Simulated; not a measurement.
# Changed inputs in constrained RPA: IrO2 (1T sheet), part 2 of 2

Wanted: the sensitivity and cost of U and J for IrO2 (1T sheet).

Constrained RPA on PBE, plane waves, PAW.

So far. Step 5 (Changed: accuracy high): On the Ir t2g shell, screening brings the on-site interaction from 11.6 eV down to U = 3.77 eV. Step 6 (Changed: accuracy low): On the Ir t2g shell, screening brings the on-site interaction from 11.6 eV down to U = 3.72 eV.

## 8. Changed: strain -3%

This step: constrained RPA on PBE, plane waves, PAW.

The cell differs from the one that the last finished run ended in (a 3.148 → 3.053 Å, b 3.148 → 3.053 Å).

The input, input.yaml:

```yaml
crystal:
  lattice:
    - [0.0, 2.159143564, 2.159143564]
    - [2.159143564, -2.159143564, 0.0]
    - [16.6235821, 16.6235821, -16.6235821]
  atoms:
    - { symbol: Ir, position: [0.0, 0.0, 0.3211981356] }
    - { symbol: O, position: [0.3333333333, 0.6666666667, 0.3521347237] }
    - { symbol: O, position: [0.6666666667, 0.3333333333, 0.2902615474] }
  periodic: [true, true, false]
kpoints:
  mp_grid: { grid: [9, 9, 1] }
hamiltonian:
  xc: pbe
scf:
  occupations: { method: gaussian, width: 0.08 }
  n_extra_bands: 19
  max_iter: 150
  lower_state_search: "off"
output:
  crpa:
    kmesh: [6, 6, 1]
    target_bands: [v3, v1]
    projections: [{ species: Ir, l: d, shell: 5, orbitals: [dxz, dyz, dxy] }]
  local_orbitals:
    kmesh: [12, 12, 1]
    orbitals: [{ species: Ir, l: d, shell: 5, orbitals: [dxz, dyz, dxy] }]
    window: { bands: [v3, v1] }
    seedname: lo
```

The run is started by

```sh
$ dft run input.yaml --threads 8 --pin off --max-ram 14745MiB --backend cpu --events-out ev --progress --plain --runs-dir out
```

Numbers of over 12 decimals in the logs are rounded to 6 here.

The log of the run:

```text
[...]
Crystal: 3 atoms, lattice volume = 232.492 Å³
Basis set: ecut = 420 eV, 4489 PW (Γ)
Bands: 34, of which v1, the nominal top of the filled ones, is band 15 counted from 1 (14 counted from 0)
Symmetry: 12 space group operations
[...]
k-points: 12 of 81
[...]
the weakly bound empty levels are not read free of the cell's end (no_gap_told)
[...]
χ-basis size per q: N_G = 793..855
[...]
Site 0, 5D, 3 of 5 d orbitals (Wannier functions 1, 2, 3; wannier90's mr 2, 3, 5):
      screened: U = 3.9511 eV, U' = 3.3051 eV, J = 0.2856 eV
      screened, to within: U = 1.3e-2 eV, U' = 1.3e-2 eV, J = 6.5e-4 eV
      bare: V = 11.6219 eV, V' = 10.6589 eV, J = 0.4128 eV
[...]
[key lines of the parts left out:]
SCF converged after 7 iterations
Free energy (F): -13066.740641 eV
Fermi energy:    -6.063412 eV
```

Wall time 33 s (8 threads of Arm Neoverse V1, shared host); peak memory 2 GiB.

Numbers from this step:

```yaml
u: 3.951 eV
u_prime_inter_orbital: 3.305 eV
j: 0.2856 eV
bare_v: 11.62 eV
bare_j: 0.4128 eV
stated_bound_on_u: 0.01295 eV
u_over_bare_v: 0.3400
electrons_in_the_window: 5.000
head_of_the_constrained_inverse_dielectric_matrix: 0.7056
least_eigenvalue_of_the_projection_s_overlap: 0.4694
target_functions: 3
bands_in_the_sums: 30
r_m_s_miss_of_the_model_bands: 0.003235 eV
width_of_the_target_bands: 2.784 eV
weight_of_the_projected_orbitals_in_the_window: 0.7461
```

On the Ir t2g shell, screening brings the on-site interaction from 11.6 eV down to U = 3.95 eV.

## 9. Changed: potentials

input.yaml, the sections that differ from step 8:

```yaml
crystal:
  lattice:
    - [0.0, 2.2259212, 2.2259212]
    - [2.2259212, -2.2259212, 0.0]
    - [16.6235821, 16.6235821, -16.6235821]
  atoms:
    - { symbol: Ir, position: [0.0, 0.0, 0.3211981356] }
    - { symbol: O, position: [0.3333333333, 0.6666666667, 0.3521347237] }
    - { symbol: O, position: [0.6666666667, 0.3333333333, 0.2902615474] }
  periodic: [true, true, false]
hamiltonian:
  xc: pbe
  pseudopotentials: { kind: paw, source: dft }
output:
  crpa:
    kmesh: [6, 6, 1]
    target_bands: [v3, v1]
    projections: [{ species: Ir, l: d, shell: 5, orbitals: [dxz, dyz, dxy] }]
# kpoints, scf: as in step 8
```

The log of the run:

```text
[...]
Crystal: 3 atoms, lattice volume = 247.096 Å³
Basis set: ecut = 930 eV, 15869 PW (Γ)
Bands: 41, of which v1, the nominal top of the filled ones, is band 22 counted from 1 (21 counted from 0)
Symmetry: 12 space group operations
[...]
k-points: 12 of 81
[...]
bands read: the sum over 44 bands ends inside a degenerate multiplet in 2 slots, whose members it reads at an even weight; the widest, k=14: bands 44 to 45 (counted from 1) at 1/2 each
  χ-basis size per q: N_G = 817..927
[...]
Site 0, 5D, 3 of 5 d orbitals (Wannier functions 1, 2, 3; wannier90's mr 2, 3, 5):
      screened: U = 3.7649 eV, U' = 3.1190 eV, J = 0.2844 eV
      screened, to within: U = 7.1e-3 eV, U' = 7.1e-3 eV, J = 5.1e-4 eV
      bare: V = 11.5962 eV, V' = 10.6343 eV, J = 0.4165 eV
[...]
[key lines of the parts left out:]
SCF converged after 10 iterations
Free energy (F): -22656.661028 eV
Fermi energy:    -6.344463 eV
```

Wall time 4.1 min (8 threads); peak memory 5.2 GiB.

Numbers from this step:

```yaml
u: 3.765 eV
u_prime_inter_orbital: 3.119 eV
j: 0.2844 eV
bare_v: 11.60 eV
bare_j: 0.4165 eV
stated_bound_on_u: 0.007029 eV
u_over_bare_v: 0.3247
electrons_in_the_window: 5.000
head_of_the_constrained_inverse_dielectric_matrix: 0.6924
least_eigenvalue_of_the_projection_s_overlap: 0.4622
target_functions: 3
bands_in_the_sums: 44
width_of_the_target_bands: 2.466 eV
weight_of_the_projected_orbitals_in_the_window: 0.7528
```

On the Ir t2g shell, screening brings the on-site interaction from 11.6 eV down to U = 3.76 eV.

## 10. Side by side

Times are wall times on 8 threads of Arm Neoverse V1, shared host, good to a factor of about two.

| run | bare V (eV) | U (eV) | J (eV) | bound on U (eV) | width (eV) | time |
| --- | --- | --- | --- | --- | --- | --- |
| target window | 11.60 | 3.765 | 0.285 | 0.0126 | 2.47 | 34 s |
| 9×9×1 mesh | 11.55 | 3.779 | 0.284 | 0.0134 | 2.47 | 86 s |
| 3×3×1 mesh | 11.75 | 3.650 | 0.282 | 0.0104 | 2.47 | 11 s |
| accuracy high | 11.60 | 3.768 | 0.285 | 0.0009 | 2.47 | 50 s |
| accuracy low | 11.60 | 3.724 | 0.283 | 0.1408 | 2.47 | 22 s |
| strain -3% | 11.62 | 3.951 | 0.286 | 0.0129 | 2.78 | 33 s |
| potentials | 11.60 | 3.765 | 0.284 | 0.0070 | 2.47 | 4.1 min |

## 11. Summary of results

```yaml
target_window: U 3.77 eV, J 0.29 eV
9x9x1_mesh: U 3.78 eV, J 0.28 eV
3x3x1_mesh: U 3.65 eV, J 0.28 eV
accuracy_high: U 3.77 eV, J 0.29 eV
accuracy_low: U 3.72 eV, J 0.28 eV
strain_minus_3: U 3.95 eV, J 0.29 eV
potentials: U 3.76 eV, J 0.28 eV
```

**Reading.** 9×9×1 mesh moves U by +0.01 eV (within the solver's bounds, for the mean over orbitals) at 2.5 times the time. 3×3×1 mesh moves U by −0.12 eV at 0.33 times the time. Accuracy high moves U by +0.003 eV (within the solver's bounds, for the mean over orbitals). Accuracy low moves U by −0.04 eV (within the solver's bounds, for the mean over orbitals). Strain -3% moves U by +0.19 eV. Potentials moves U by −0.001 eV (within the solver's bounds, for the mean over orbitals) at 7.2 times the time. The printed bound covers the solver alone, not the mesh. The parent state is non-magnetic and the interaction static (zero frequency); U depends on the window and the orbitals, so it belongs to this model alone. Spin-orbit coupling, which is strong for atoms this heavy, is left out.

[Paths, hosts, dates, memory and timing lines, banners, echoed tables and standing remarks are left out of the program output.]

[Logs are printed without paths, hosts, clocks, repeated set-up lines and the standing remarks that a program may print on its own settings, such as how far it seeks lower states.]

[Runs of the session that timed out or met a known fault of the program may be left out.]

[Hosts, paths, dates, database ids (printed as entryN), source tags and the programs' standing remarks are cut or masked in the printed files.]
